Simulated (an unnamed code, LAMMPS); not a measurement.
# Glassy 69SiO2-19Al2O3-6SrO-6Li2O (mol %) (106 atoms) in motion, part 3 of 3

How do the atoms of glassy 69SiO2-19Al2O3-6SrO-6Li2O (mol %) (106 atoms) move, and what local order do they keep?

unnamed code; Kohn-Sham DFT, PBE, PAW (set soft_2), plane waves.

The cell: 22 Si, 12 Al, 2 Sr, 4 Li and 66 O. The quench rate of 50 K/ps far exceeds what a furnace or splat quench reaches. The starting topology of bonds comes from the classical model. Sampling is at Γ alone, for a cell whose shortest periodic width is 11 Å.

So far, density (g/cm³): step 4 (distances and neighbours late in the run) 2.56.

### 5. Single point at the last frame (continued)

ELF in the ac plane at fractional y = 0.490, with atoms of Si and Al and Sr and O within 0.2 Å of it. It is the smooth field of the valence electrons, not physical close to the nuclei.

Ten even steps from '_' (0.00) to '@' (0.85), each cell a mean:
```
--..________**@@##..++@@##..____________________..........::--==
______..____++@@@@**%%@@**______________________..::++****==..__
__..--==::__..**@@@@%%++..______________________::++%%%%%%##==..
__..::::::______::::..____..::::::______________--##@@@@@@@@++..
......__________________..::====--....--==::____..==**##%%++..__
**##++--..____________....------::::==****++..______......____::
@@@@%%##==..____________..::......--**##**==..__________....::##
@@@@@@%%++..__________..--++**++--::--==--........________..::**
**%%##++::......______--##@@@@@@##--____..::==**++--..______..--
::::______::++++==::..==%%%%**%%@@**____--##%%%%%%##==______....
##==____..##@@@@%%**----%%@@%%@@@@**____++@@%%==##@@**__..++####
@@@@++..==@@@@**##@@**::==####**++::____++@@@@@@@@@@==__==@@@@%%
%%@@**..==@@@@**##@@**....::::..________::**%%%%##==..__==@@%%++
@@##--__..**@@@@%%##----##%%%%**==..________....________::**@@@@
++--..____..==++==::::**@@@@@@@@##--__________..--****++----==**
..::::..____________--##@@%%%%@@##::____....__--%%@@@@@@@@==....
--====::..__________::++##%%@@%%==....==++==..==@@%%==##@@**....
--==--::..____________..::--==--::..==##@@%%--::%%@@%%@@%%++..::
........______________..::==++++--::--##@@@@==__==##%%##==..__..
____________....____..==##%%@@@@##::..--++==..__........________
++::______..--::..__::**@@%%++%%%%==____......--::..____..--****
@@##--____::::..____..==@@@@##@@@@++..____..--==--::::..==##@@@@
@@%%==________::++**==::==%%@@@@##==______::------::....==%%@@@@
%%**::______--%%@@@@@@%%--..==++--..______......::::......**%%@@
```
Columns run along a (11.3 Å), rows up along c (11.3 Å). Atoms in or near the plane, at fractional coordinates: Si at (0.96, 0.34), Al at (0.10, 0.57), Sr at (0.29, 0.96), O at (0.73, 0.55), O at (0.44, 0.12), O at (0.98, 0.48), O at (0.45, 0.59), O at (0.82, 0.30), O at (0.23, 0.49).

Mean intrinsic-atomic-orbital charges: Al +1.33, Li +0.84, O -0.92, Si +1.71, Sr +1.82 e.

Local excerpt of 13 atoms (numbers count through the whole input) about Al26, which has 5 bonded neighbours where the commonest count for Al is 4; x, y, z are measured from there.

| atom | x | y | z | distance (Å) | bonds | intrinsic-atomic-orbital charge (e) | Fx | Fy | Fz (eV/Å) |
| --- | --- | --- | --- | --- | --- | --- | --- | --- | --- |
| Al26 | 0.00 | 0.00 | 0.00 | 0.00 | 5 | 1.32 | -0.23 | -0.93 | 0.53 |
| O56 | 1.06 | -0.79 | -1.18 | 1.77 | 2 | -0.91 | -0.05 | 0.60 | 0.75 |
| O64 | -1.30 | -1.12 | 0.66 | 1.84 | 2 | -0.94 | 0.69 | 1.30 | -0.38 |
| O41 | -1.08 | 1.13 | -1.00 | 1.86 | 3 | -0.89 | -1.61 | -0.48 | 0.34 |
| O77 | 1.06 | -0.28 | 1.70 | 2.03 | 3 | -0.88 | 0.56 | -0.33 | -2.14 |
| O92 | 1.06 | 1.92 | -0.31 | 2.21 | 3 | -0.88 | -0.19 | -0.26 | 0.70 |
| Al33 | -0.27 | 2.71 | -1.18 | 2.97 | 4 | 1.37 | 0.23 | -0.53 | -0.36 |
| Si2 | 1.09 | -0.75 | -2.77 | 3.06 | 4 | 1.72 | 0.64 | 0.15 | -2.00 |
| Si22 | 0.48 | 0.43 | 3.02 | 3.09 | 4 | 1.72 | -0.65 | -0.26 | 1.76 |
| O66 | 0.04 | 1.92 | 2.46 | 3.12 | 2 | -0.87 | -0.33 | 1.04 | 0.93 |
| Al24 | 1.96 | -1.84 | 1.59 | 3.12 | 4 | 1.37 | -0.26 | -0.75 | 0.38 |
| Si1 | -2.79 | 1.05 | -1.10 | 3.18 | 4 | 1.68 | 0.30 | -1.40 | 0.44 |
| Al25 | -1.89 | -1.38 | 2.24 | 3.24 | 4 | 1.32 | 0.03 | 1.02 | 0.26 |

The column of bonds counts only the pairs O-Si within 2.16 Å, O-Al within 2.38 Å, O-Li within 2.58 Å, O-Sr within 3.05 Å; other neighbours, such as metal atoms beside each other in a compound, aren't counted, and periodic images can show an atom twice.

### 6. What came out

```json
{
  "mean temperature, second half": "376.5 K",
  "temperature swing, second half": "25.5 K",
  "slope of the conserved energy against time, by least squares": "-0.2931 meV/atom/ps",
  "free energy per atom": "-621.8614 eV/atom",
  "pressure": "-0.4831 GPa",
  "r.m.s. force component": "0.9325 eV/Å",
  "gap (highest filled to lowest empty level)": "3.678 eV",
  "wall time of the 2 DFT runs": "25 min"
}
```

Over the second half of 190 fs the temperature averages 377 K, falling from about 401 to 352 K (means over the first and last quarter of that half). The conserved energy stays within 0.14 meV/atom, peak to peak. The mean temperature of 377 K lies well off the 300 K of the input, so the thermostat hasn't yet brought the run to equilibrium. The count of bonds goes from 156 in the first frame to 160 in the last, by one set of cutoffs: 2 pairs passed out of them and 6 came within. The run spans 0.19 ps, too short for its means to be equilibrium values. With the cutoffs above, 92 % of Al atoms have 4, 75 % of Li atoms have 3, 58 % of O atoms have 2 and all Si atoms have 4 bonded neighbours. 83 % of the oxygens bridge two formers (Si and Al) and 4 % are non-bridging; 12 % join three.

Between filled and empty levels lie 3.68 eV (at Γ alone); a semilocal functional tends to put such gaps too low. In a disordered cell it changes from sample to sample, and tail or defect levels can set it.

Caveats: The starting topology of bonds comes from the classical model; in DFT 2 of its 156 bonded pairs passed out of the cutoffs and 6 came within them. The pressure of a single frame lacks the kinetic term, about 0.39 GPa here.

Measured cost of this study's runs, whether or not they are used above (SrLi2Al6Si11O33, 106 atoms), on shared hosts:

| program | run | level | k-mesh | cutoff | hardware | wall time |
| --- | --- | --- | --- | --- | --- | --- |
| unnamed code | dynamics of 190 steps | PBE | 1×1×1 | 420 eV | 4 threads of Arm Neoverse V1 | 25 min |
| unnamed code | SCF and DOS | PBE | 1×1×1 | 420 eV | 4 threads of Arm Neoverse V1 | 25 s |

[Logs are printed without paths, hosts, clocks, repeated set-up lines and the standing remarks that a program may print on its own settings, such as how far it seeks lower states.]

[Hosts, paths, dates, database ids (printed as entryN), source tags and the programs' standing remarks are cut or masked in the printed files.]
